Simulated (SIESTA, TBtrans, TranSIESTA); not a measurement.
# Pt chain with one bond drawn out by 0.3 Å: electron transport, first of a series, part 3 of 3

How does the conductance change along a series of junctions, the first being Pt chain with one bond drawn out by 0.3 Å? The current runs along the third cell vector; the first and last atoms are layers of the leads.

SIESTA 5.4.2, TranSIESTA 5.4.2 and TBtrans 5.4.2; PBE, numerical atomic orbitals (DZP), PseudoDojo norm-conserving files converted to PSML; Green functions with half-infinite leads (the session's first sound run).

So far, transmission at the Fermi level: step 4 (T(E) at 0 V, case stretch 0.3 Å) 3.67; step 6 (another cell, case stretch 0.7 Å) 2.23; step 8 (another cell, case stretch 1.2 Å) 0.816.

### 9. The junction at zero bias, case stretch 1.8 Å

This step: PBE, numerical atomic orbitals (DZP), PseudoDojo norm-conserving files converted to PSML; open system by non-equilibrium Green functions (TranSIESTA 5.4.2).

Changed here: stretch 1.8 Å.

DEV.fdf

```
SystemLabel DEV
NumberOfAtoms 12
NumberOfSpecies 1
%block ChemicalSpeciesLabel
  1 78 Pt
%endblock ChemicalSpeciesLabel
LatticeConstant 1.0 Ang
%block LatticeVectors
  9.000000 0.000000 0.000000
  0.000000 9.000000 0.000000
  0.000000 0.000000 30.600000
%endblock LatticeVectors
AtomicCoordinatesFormat Ang
%block AtomicCoordinatesAndAtomicSpecies
  4.500000 4.500000 1.200000 1
  4.500000 4.500000 3.600000 1
  4.500000 4.500000 6.000000 1
  4.500000 4.500000 8.400000 1
  4.500000 4.500000 10.800000 1
  4.500000 4.500000 13.200000 1
  4.500000 4.500000 17.400000 1
  4.500000 4.500000 19.800000 1
  4.500000 4.500000 22.200000 1
  4.500000 4.500000 24.600000 1
  4.500000 4.500000 27.000000 1
  4.500000 4.500000 29.400000 1
%endblock AtomicCoordinatesAndAtomicSpecies
XC.Functional GGA
XC.Authors PBE
PAO.BasisSize DZP
PAO.EnergyShift 0.01 Ry
PAO.SplitNorm 0.15
Mesh.Cutoff 300 Ry
ElectronicTemperature 300 K
Spin non-polarized
MaxSCFIterations 200
SCF.MustConverge true
SCF.DM.Tolerance 0.002
SCF.H.Tolerance 0.03 eV
TS.SCF.DM.Tolerance 0.0001
TS.SCF.H.Tolerance 2.205e-04 Ry
SCF.Mixer.Method Pulay
SCF.Mixer.Weight 0.1
SCF.Mixer.History 10
WriteMullikenPop 1
%block kgrid.MonkhorstPack
  1 0 0 0.0
  0 1 0 0.0
  0 0 5 0.0
%endblock kgrid.MonkhorstPack
%block TS.Elecs
  Left
  Right
%endblock TS.Elecs
%block TS.Elec.Left
  HS ELEC.TSHS
  DM-init bulk
  chemical-potential Left
  semi-inf-direction -A3
  electrode-position 1
  bulk true
  Eta 0.0001 eV
  Out-of-core true
  tbt.Out-of-core false
%endblock TS.Elec.Left
%block TS.Elec.Right
  HS ELEC.TSHS
  DM-init bulk
  chemical-potential Right
  semi-inf-direction +A3
  electrode-position end -1
  bulk true
  Eta 0.0001 eV
  Out-of-core true
  tbt.Out-of-core false
%endblock TS.Elec.Right
%block TS.ChemPots
  Left
  Right
%endblock TS.ChemPots
%block TS.ChemPot.Left
  mu V/2
  contour.eq
    begin
      C-Left
      T-Left
    end
%endblock TS.ChemPot.Left
%block TS.Contour.C-Left
  part circle
  from -120.0 eV + V/2 to -10 kT + V/2
  points 40
  method g-legendre
%endblock TS.Contour.C-Left
%block TS.Contour.T-Left
  part tail
  from prev to inf
  points 10
  method g-fermi
%endblock TS.Contour.T-Left
%block TS.ChemPot.Right
  mu -V/2
  contour.eq
    begin
      C-Right
      T-Right
    end
%endblock TS.ChemPot.Right
%block TS.Contour.C-Right
  part circle
  from -120.0 eV - V/2 to -10 kT - V/2
  points 40
  method g-legendre
%endblock TS.Contour.C-Right
%block TS.Contour.T-Right
  part tail
  from prev to inf
  points 10
  method g-fermi
%endblock TS.Contour.T-Right
TS.Elecs.Neglect.Principal true
TS.Contours.Eq.Pole 2.5 eV
%block TS.Contours.nEq
  neq
%endblock TS.Contours.nEq
%block TS.Contour.nEq.neq
  part line
  from -|V|/2 - 5 kT to |V|/2 + 5 kT
  delta 0.02 eV
  method mid-rule
%endblock TS.Contour.nEq.neq
SaveElectrostaticPotential true
DM.UseSaveDM true
SolutionMethod transiesta
TS.Voltage 0 eV
TS.SCF.dQ.Converge false
TS.Contours.nEq.Eta 0.005 eV
```

Command:

```
> OMP_NUM_THREADS=1 mpirun -n 2 siesta DEV.fdf > s3.scf0.out
```

The log of the run:

```text
[...]
initatomlists: Number of atoms, orbitals, and projectors:     12   228   384
siesta: k-grid: Number of k-points = 3
ts: Voltage                                         =    0.0000 Volts
Attempting to read DM, EDM from TSDE file... Failed...
Attempting to read DM from file... Failed...
InitMesh: MESH = 96 x 96 x 320 = 2949120
[...]
iscf     Eharris(eV)        E_KS(eV)     FreeEng(eV)     dDmax    Ef(eV) dHmax(eV)
[...]
ts-scf:   13   -52453.186940   -52453.027105   -52453.027105  0.004259 -5.264741  0.009719
[...]
ts-q:    71.160    71.239     0.784    71.239     0.784 -0.324E-01
ts-scf:   16   -52453.033447   -52453.034757   -52453.034757  0.000073 -5.264741  0.001161
[...]
SCF Convergence by DM+H criterion
max |DM_out - DM_in|         :     0.0000728074
max |H_out - H_in|      (eV) :     0.0011612681
     Q(TS) - Q(dev)          :    -0.0324305846
SCF cycle converged after 16 iterations
Total charge                  [Q]  :    215.96757
Excess charge                [dQ]  : -3.24306E-02
siesta:         Total =  -42582.945661
siesta:         Fermi =      -5.264741
dhscf: Vacuum level (max, mean) =    0.154519    0.010554 eV
Job completed
```

The job ended after 41 s (2 MPI ranks of Arm Neoverse V2, shared host; peak memory 0.73 GiB).

The open region is not held to a fixed charge; it ends 0.032 electron under neutrality, which can shift levels.

### 10. Transmission at zero bias, case stretch 1.8 Å

This step: PBE, numerical atomic orbitals (DZP), PseudoDojo norm-conserving files converted to PSML; open system by non-equilibrium Green functions (TBtrans 5.4.2).

TBT.fdf

```
TS.Voltage 0 eV
%block TBT.k
  1 0 0 0.0
  0 1 0 0.0
  0 0 1 0.0
%endblock TBT.k
%block TBT.Contour.line
  from -2.0125 eV to 2.0125 eV
  delta 0.025 eV
  method mid-rule
%endblock TBT.Contour.line
TBT.T.Bulk true
TBT.DOS.Gf true
TBT.T.Eig 3
TBT.Elecs.Eta 0.0001 eV
TBT.DOS.A true
TBT.Current.Orb true
%include DEV.fdf
```

Command:

```
> OMP_NUM_THREADS=1 mpirun -n 2 tbtrans TBT.fdf > s3.tbt0.out
```

The log of the run:

```text
[set-up: chosen lines alone; mixer, timer, moment and ruler lines and repeats of a warning are left out throughout]
                           *  WELCOME TO TBtrans  *
reinit: Reading from file TBT.fdf
reinit: System Label: DEV
tbt: Number of transport k-points = 1
tbt: Electronic temperature (reference)             =  300.0000 K
tbt: No applied bias
tbt:           >> Electrodes <<
tbt: >> Left
tbt:   Chemical shift                               =    0.000000 eV
tbt:   Electronic temperature                       =  300.000000 K
[...]
tbt:   Chemical shift                               =    0.000000 eV
tbt:   Electronic temperature                       =  300.000000 K
tbt:   Electrode self-energy imaginary Eta          =  0.1000E-03 eV
ts:              >> TBtrans contour <<
 Left principal cell is perfect!
 Right principal cell is perfect!
Region (4): [A]-device
  [ 5 -- 8 ]
  [ 1 -- 4 ]
  [ 5 -- 6 ]
  [ 9 -- 12 ]
  [ 7 -- 8 ]
Region (3): [TRI] device region
tbt: [memory] sum of electrode and sparse: 944.680 kB
tbt: Estimated file size of DEV.TBT.nc: 2.432 MB
[...]
Currents (ensure entire Fermi function window):
Left -> Right, V [V] / I [A]:  0.00000     V /  0.00000     A
Left -> Right, V [V] / P [W]:  0.00000     V /  0.00000     W
```

It took 4.2 s on 2 MPI ranks; peak memory 0.19 GiB.

One spin. The transmission by energy, zero at the Fermi level:

energy (eV), transmission and a bar:
```
   -2.000      0.038 
   -1.900      0.041 
   -1.800      0.045 #
   -1.700      0.051 #
   -1.600      0.081 ###
   -1.500      0.099 ####
   -1.400      0.108 #####
   -1.300      0.116 ######
   -1.200      0.123 ######
   -1.100      0.131 #######
   -1.000      0.140 #######
   -0.900      0.148 ########
   -0.800      0.158 #########
   -0.700      0.168 #########
   -0.600      0.178 ##########
   -0.500      0.190 ###########
   -0.400      0.202 ############
   -0.300      0.215 #############
   -0.200      0.229 ##############
   -0.100      0.244 ###############
    0.000      0.259 ################
    0.100      0.273 #################
    0.200      0.287 ##################
    0.300      0.298 ###################
    0.400      0.307 ###################
    0.500      0.315 ####################
    0.600      0.321 ####################
    0.700      0.324 ####################
    0.800      0.329 #####################
    0.900      0.338 #####################
    1.000      0.346 ######################
    1.100      0.355 #######################
    1.200      0.364 #######################
    1.300      0.374 ########################
    1.400      0.384 #########################
    1.500      0.395 #########################
    1.600      0.406 ##########################
    1.700      0.418 ###########################
    1.800      0.431 ############################
    1.900      0.445 #############################
    2.000      0.459 ##############################
```

The conductance is 0.259 G0, 0.071 times that of the case stretch 0.3 Å. The largest eigenchannels at the Fermi level pass 0.24, 0.0064 and 0.0064. The thermopower is negative, since T(E) rises through the Fermi level. By hand: Mott's formula S = −(π²k²T/3e) d ln T/dE has the factor 7.33 µV/K × eV at 300 K; T(−0.05 eV) = 0.2512 and T(+0.05 eV) = 0.2662 give a slope of 0.579 per eV and S ≈ -4.24 µV/K, against -4.21 from the full integral.

### 11. Self-consistent junction, 0 V, case stretch 2.5 Å

This step: PBE, numerical atomic orbitals (DZP), PseudoDojo norm-conserving files converted to PSML; open system by non-equilibrium Green functions (TranSIESTA 5.4.2).

Changed here: stretch 2.5 Å.

DEV.fdf, as its differences from that of step 9:

```diff
@@ -10,3 +10,3 @@
   0.000000 9.000000 0.000000
-  0.000000 0.000000 30.600000
+  0.000000 0.000000 31.300000
 %endblock LatticeVectors
@@ -20,8 +20,8 @@
   4.500000 4.500000 13.200000 1
-  4.500000 4.500000 17.400000 1
-  4.500000 4.500000 19.800000 1
-  4.500000 4.500000 22.200000 1
-  4.500000 4.500000 24.600000 1
-  4.500000 4.500000 27.000000 1
-  4.500000 4.500000 29.400000 1
+  4.500000 4.500000 18.100000 1
+  4.500000 4.500000 20.500000 1
+  4.500000 4.500000 22.900000 1
+  4.500000 4.500000 25.300000 1
+  4.500000 4.500000 27.700000 1
+  4.500000 4.500000 30.100000 1
 %endblock AtomicCoordinatesAndAtomicSpecies
```

Command:

```
> OMP_NUM_THREADS=1 mpirun -n 2 siesta DEV.fdf > s4.scf0.out
```

The log of the run:

```text
[...]
initatomlists: Number of atoms, orbitals, and projectors:     12   228   384
siesta: k-grid: Number of k-points = 3
ts: Voltage                                         =    0.0000 Volts
Attempting to read DM, EDM from TSDE file... Failed...
Attempting to read DM from file... Failed...
InitMesh: MESH = 96 x 96 x 360 = 3317760
[...]
iscf     Eharris(eV)        E_KS(eV)     FreeEng(eV)     dDmax    Ef(eV) dHmax(eV)
[...]
ts-scf:   12   -52452.390555   -52452.768486   -52452.768486  0.008285 -5.268614  0.200618
[...]
ts-q:    71.153    71.239     0.785    71.239     0.785 -0.385E-01
ts-scf:   15   -52452.895323   -52452.896696   -52452.896696  0.000073 -5.268614  0.000869
[...]
SCF Convergence by DM+H criterion
max |DM_out - DM_in|         :     0.0000728632
max |H_out - H_in|      (eV) :     0.0008691276
     Q(TS) - Q(dev)          :    -0.0384638085
SCF cycle converged after 15 iterations
Total charge                  [Q]  :    215.96154
Excess charge                [dQ]  : -3.84638E-02
siesta:         Total =  -42582.807600
siesta:         Fermi =      -5.268614
dhscf: Vacuum level (max, mean) =    0.154522   -0.029637 eV
Job completed
```

Run time: 43 s. Hardware: 2 MPI ranks; peak memory 0.75 GiB.

The open region is not held to a fixed charge; it ends 0.038 electron under neutrality, which can shift levels. The largest force on an atom between the electrode layers and over 3 Å from them is 1.2 eV/Å, so this geometry lies well off its minimum at this level.

### 12. T(E) at 0 V, case stretch 2.5 Å

This step: PBE, numerical atomic orbitals (DZP), PseudoDojo norm-conserving files converted to PSML; open system by non-equilibrium Green functions (TBtrans 5.4.2).

TBT.fdf is that of step 10.

Command:

```
> OMP_NUM_THREADS=1 mpirun -n 2 tbtrans TBT.fdf > s4.tbt0.out
```

The log of the run:

```text
[set-up: chosen lines alone; mixer, timer, moment and ruler lines and repeats of a warning are left out throughout]
                           *  WELCOME TO TBtrans  *
reinit: Reading from file TBT.fdf
reinit: System Label: DEV
tbt: Number of transport k-points = 1
tbt: Electronic temperature (reference)             =  300.0000 K
tbt: No applied bias
tbt:           >> Electrodes <<
tbt: >> Left
tbt:   Chemical shift                               =    0.000000 eV
tbt:   Electronic temperature                       =  300.000000 K
[...]
tbt:   Chemical shift                               =    0.000000 eV
tbt:   Electronic temperature                       =  300.000000 K
tbt:   Electrode self-energy imaginary Eta          =  0.1000E-03 eV
ts:              >> TBtrans contour <<
 Left principal cell is perfect!
 Right principal cell is perfect!
Region (4): [A]-device
  [ 5 -- 8 ]
  [ 1 -- 4 ]
  [ 5 -- 6 ]
  [ 9 -- 12 ]
  [ 7 -- 8 ]
Region (4): [TRI] device region
tbt: [memory] sum of electrode and sparse: 924.164 kB
tbt: Estimated file size of DEV.TBT.nc: 2.182 MB
[...]
Currents (ensure entire Fermi function window):
Left -> Right, V [V] / I [A]:  0.00000     V /  0.00000     A
Left -> Right, V [V] / P [W]:  0.00000     V /  0.00000     W
```

Wall time 4.2 s (2 MPI ranks); peak memory 0.2 GiB.

One spin. Table of transmission by energy, zero at the Fermi level:

```csv
energy (eV),transmission
-2.000,0.00313
-1.900,0.00343
-1.800,0.00381
-1.700,0.00438
-1.600,0.00995
-1.500,0.0145
-1.400,0.0166
-1.300,0.0183
-1.200,0.0201
-1.100,0.0219
-1.000,0.0239
-0.900,0.0262
-0.800,0.0288
-0.700,0.0318
-0.600,0.0351
-0.500,0.0390
-0.400,0.0433
-0.300,0.0483
-0.200,0.0539
-0.100,0.0599
0.000,0.0659
0.100,0.0713
0.200,0.0748
0.300,0.0753
0.400,0.0757
0.500,0.0770
0.600,0.0781
0.700,0.0793
0.800,0.0806
0.900,0.0823
1.000,0.0842
1.100,0.0863
1.200,0.0888
1.300,0.0915
1.400,0.0945
1.500,0.0978
1.600,0.101
1.700,0.105
1.800,0.110
1.900,0.114
2.000,0.120
```

The conductance is 0.0659 G0, 0.018 times that of the case stretch 0.3 Å. The largest eigenchannels at the Fermi level pass 0.063 and 0.0024. The thermopower is negative, since T(E) rises through the Fermi level.

### 13. The junction at zero bias, box 9 × 9 × 32 Å, case stretch 3.2 Å

This step: PBE, numerical atomic orbitals (DZP), PseudoDojo norm-conserving files converted to PSML; open system by non-equilibrium Green functions (TranSIESTA 5.4.2).

Changed here: stretch 3.2 Å.

DEV.fdf, as its differences from that of step 11:

```diff
@@ -10,3 +10,3 @@
   0.000000 9.000000 0.000000
-  0.000000 0.000000 31.300000
+  0.000000 0.000000 32.000000
 %endblock LatticeVectors
@@ -20,8 +20,8 @@
   4.500000 4.500000 13.200000 1
-  4.500000 4.500000 18.100000 1
-  4.500000 4.500000 20.500000 1
-  4.500000 4.500000 22.900000 1
-  4.500000 4.500000 25.300000 1
-  4.500000 4.500000 27.700000 1
-  4.500000 4.500000 30.100000 1
+  4.500000 4.500000 18.800000 1
+  4.500000 4.500000 21.200000 1
+  4.500000 4.500000 23.600000 1
+  4.500000 4.500000 26.000000 1
+  4.500000 4.500000 28.400000 1
+  4.500000 4.500000 30.800000 1
 %endblock AtomicCoordinatesAndAtomicSpecies
```

Command:

```
> OMP_NUM_THREADS=1 mpirun -n 2 siesta DEV.fdf > s5.scf0.out
```

The log of the run:

```text
[...]
initatomlists: Number of atoms, orbitals, and projectors:     12   228   384
siesta: k-grid: Number of k-points = 3
ts: Voltage                                         =    0.0000 Volts
Attempting to read DM, EDM from TSDE file... Failed...
Attempting to read DM from file... Failed...
InitMesh: MESH = 96 x 96 x 360 = 3317760
[...]
iscf     Eharris(eV)        E_KS(eV)     FreeEng(eV)     dDmax    Ef(eV) dHmax(eV)
[...]
ts-scf:   13   -52452.930240   -52452.881030   -52452.881030  0.001177 -5.270247  0.013205
[...]
ts-q:    71.150    71.239     0.784    71.239     0.784 -0.422E-01
ts-scf:   16   -52452.887633   -52452.886820   -52452.886820  0.000064 -5.270247  0.000503
[...]
SCF Convergence by DM+H criterion
max |DM_out - DM_in|         :     0.0000638221
max |H_out - H_in|      (eV) :     0.0005027305
     Q(TS) - Q(dev)          :    -0.0421874805
SCF cycle converged after 16 iterations
Total charge                  [Q]  :    215.95781
Excess charge                [dQ]  : -4.21875E-02
siesta:         Total =  -42582.797724
siesta:         Fermi =      -5.270247
dhscf: Vacuum level (max, mean) =    0.154523   -0.061989 eV
Job completed
```

Elapsed: 45 s, on 2 MPI ranks; peak memory 0.76 GiB.

The open region is not held to a fixed charge; it ends 0.042 electron under neutrality, which can shift levels. The largest force on an atom between the electrode layers and over 3 Å from them is 1.3 eV/Å, so this geometry lies well off its minimum at this level.

### 14. Transmission at zero bias, box 9 × 9 × 32 Å, case stretch 3.2 Å

This step: PBE, numerical atomic orbitals (DZP), PseudoDojo norm-conserving files converted to PSML; open system by non-equilibrium Green functions (TBtrans 5.4.2).

TBT.fdf is that of step 12.

Command:

```
> OMP_NUM_THREADS=1 mpirun -n 2 tbtrans TBT.fdf > s5.tbt0.out
```

The log of the run:

```text
[set-up: chosen lines alone; mixer, timer, moment and ruler lines and repeats of a warning are left out throughout]
                           *  WELCOME TO TBtrans  *
reinit: Reading from file TBT.fdf
reinit: System Label: DEV
tbt: Number of transport k-points = 1
tbt: Electronic temperature (reference)             =  300.0000 K
tbt: No applied bias
tbt:           >> Electrodes <<
tbt: >> Left
tbt:   Chemical shift                               =    0.000000 eV
tbt:   Electronic temperature                       =  300.000000 K
[...]
tbt:   Chemical shift                               =    0.000000 eV
tbt:   Electronic temperature                       =  300.000000 K
tbt:   Electrode self-energy imaginary Eta          =  0.1000E-03 eV
ts:              >> TBtrans contour <<
 Left principal cell is perfect!
 Right principal cell is perfect!
Region (4): [A]-device
  [ 5 -- 8 ]
  [ 1 -- 4 ]
  [ 5 -- 6 ]
  [ 9 -- 12 ]
  [ 7 -- 8 ]
Region (4): [TRI] device region
tbt: [memory] sum of electrode and sparse: 914.008 kB
tbt: Estimated file size of DEV.TBT.nc: 2.059 MB
[...]
Currents (ensure entire Fermi function window):
Left -> Right, V [V] / I [A]:  0.00000     V /  0.00000     A
Left -> Right, V [V] / P [W]:  0.00000     V /  0.00000     W
```

Elapsed: 4.2 s, on 2 MPI ranks; peak memory 0.2 GiB.

One spin. Transmission against energy, zero at the Fermi level:

```csv
energy (eV),transmission
-2.000,8.1e-5
-1.900,8.9e-5
-1.800,1.0e-4
-1.700,1.2e-4
-1.600,4.5e-4
-1.500,8.2e-4
-1.400,1.0e-3
-1.300,0.00115
-1.200,0.00131
-1.100,0.00150
-1.000,0.00173
-0.900,0.00200
-0.800,0.00235
-0.700,0.00279
-0.600,0.00335
-0.500,0.00406
-0.400,0.00497
-0.300,0.00612
-0.200,0.00753
-0.100,0.00916
0.000,0.0108
0.100,0.0120
0.150,0.0123
0.200,0.0121
0.300,0.0101
0.400,0.00797
0.500,0.00787
0.600,0.00779
0.700,0.00774
0.800,0.00774
0.900,0.00779
1.000,0.00787
1.100,0.00800
1.200,0.00818
1.300,0.00839
1.400,0.00864
1.500,0.00893
1.600,0.00927
1.700,0.00965
1.800,0.0101
1.900,0.0105
2.000,0.0111
```

The conductance is 0.0108 G0, 0.0029 times that of the case stretch 0.3 Å. At the Fermi level one eigenchannel carries it, with T = 0.011. The thermopower is negative, since T(E) rises through the Fermi level.

### 15. Side by side

Results by setting:

```csv
case,conductance (G₀),thermopower (μV/K)
stretch 0.3 Å,3.668,-0.08753
stretch 0.7 Å,2.220,-1.047
stretch 1.2 Å,0.8147,-2.799
stretch 1.8 Å,0.2587,-4.214
stretch 2.5 Å,0.06586,-6.338
stretch 3.2 Å,0.01075,-9.803
```

The runs together. Transmission against energy, zero at the Fermi level:

```csv
energy (eV),stretch 0.3 Å,stretch 0.7 Å,stretch 1.2 Å,stretch 1.8 Å,stretch 2.5 Å,stretch 3.2 Å
-2.000,2.08,0.715,0.197,0.0378,0.00313,8.1e-5
-1.800,2.21,0.811,0.230,0.0451,0.00381,1.0e-4
-1.600,2.38,0.999,0.336,0.0808,0.00995,4.5e-4
-1.400,2.64,1.13,0.400,0.108,0.0166,1.0e-3
-1.200,2.86,1.25,0.444,0.123,0.0201,0.00131
-1.000,3.15,1.40,0.491,0.140,0.0239,0.00173
-0.800,3.40,1.56,0.544,0.158,0.0288,0.00235
-0.600,3.76,1.73,0.604,0.178,0.0351,0.00335
-0.400,4.73,1.93,0.670,0.202,0.0433,0.00497
-0.300,5.57,2.06,0.707,0.215,0.0483,0.00612
-0.200,3.62,2.09,0.743,0.229,0.0539,0.00753
0.000,3.67,2.23,0.816,0.259,0.0659,0.0108
0.075,3.67,2.24,0.837,0.270,0.0701,0.0118
0.200,3.64,2.17,0.853,0.287,0.0748,0.0121
0.400,2.74,1.76,0.826,0.307,0.0757,0.00797
0.600,2.56,1.48,0.776,0.321,0.0781,0.00779
0.800,0.989,0.919,0.697,0.329,0.0806,0.00774
1.000,0.990,0.926,0.714,0.346,0.0842,0.00787
1.200,0.991,0.932,0.731,0.364,0.0888,0.00818
1.400,0.992,0.938,0.749,0.384,0.0945,0.00864
1.600,0.993,0.944,0.768,0.406,0.101,0.00927
1.800,0.994,0.950,0.788,0.431,0.110,0.0101
2.000,0.995,0.957,0.809,0.459,0.120,0.0111
```

### 16. Trend over the series

This step: conductance over a series of junctions (SIESTA post-processed).

The members are gathered to read the trend.

The conductance by stretch:

```csv
stretch (Å),"conductance (G0 = 2e²/h, a cell)"
0.30,3.67
0.70,2.22
1.20,0.815
1.80,0.259
2.50,0.0659
3.20,0.0108
```

The thermopower by stretch:

```csv
stretch (Å),thermopower (μV/K)
0.30,-0.0875
0.70,-1.05
1.20,-2.80
1.80,-4.21
2.50,-6.34
3.20,-9.80
```

### 17. What came out

| Property | Result |
| --- | --- |
| conductance, stretch 0.3 Å | 3.67 G₀ |
| conductance, stretch 3.2 Å | 0.0108 G₀ |

The conductance goes from 3.67 to 0.0108 G0 as the stretch goes from 0.3 to 3.2 Å, falling at every step. In the case stretch 0.3 Å the junction passes 92 % of what the lead's channels allow, close to ballistic. The geometry stands as built, unrelaxed; at zero bias the first case bears forces up to 1.5 eV/Å on atoms away from the electrode layers. No spin polarisation was allowed, although thin structures of Pt can carry moments. The gap nears the reach of the confined orbitals, which cut the vacuum tails short, so tunnelling comes out too weak there. The leads are evenly spaced chains of single atoms, an idealisation: real ones can dimerise or buckle, and some carry moments. Spin-orbit coupling is left out. Of the session's 21 records, 7 are not shown: repeated electrode runs and relaxations, cycles of the same form as earlier ones, some side tests of settings, or summaries that rest on unsound runs.

[Logs are printed without paths, hosts, clocks, repeated set-up lines and the standing remarks that a program may print on its own settings, such as how far it seeks lower states.]

[Hosts, paths, dates, database ids (printed as entryN), source tags and the programs' standing remarks are cut or masked in the printed files.]

[The hand estimate by Mott's formula is printed only where it lies within 25 % of the full integral.]
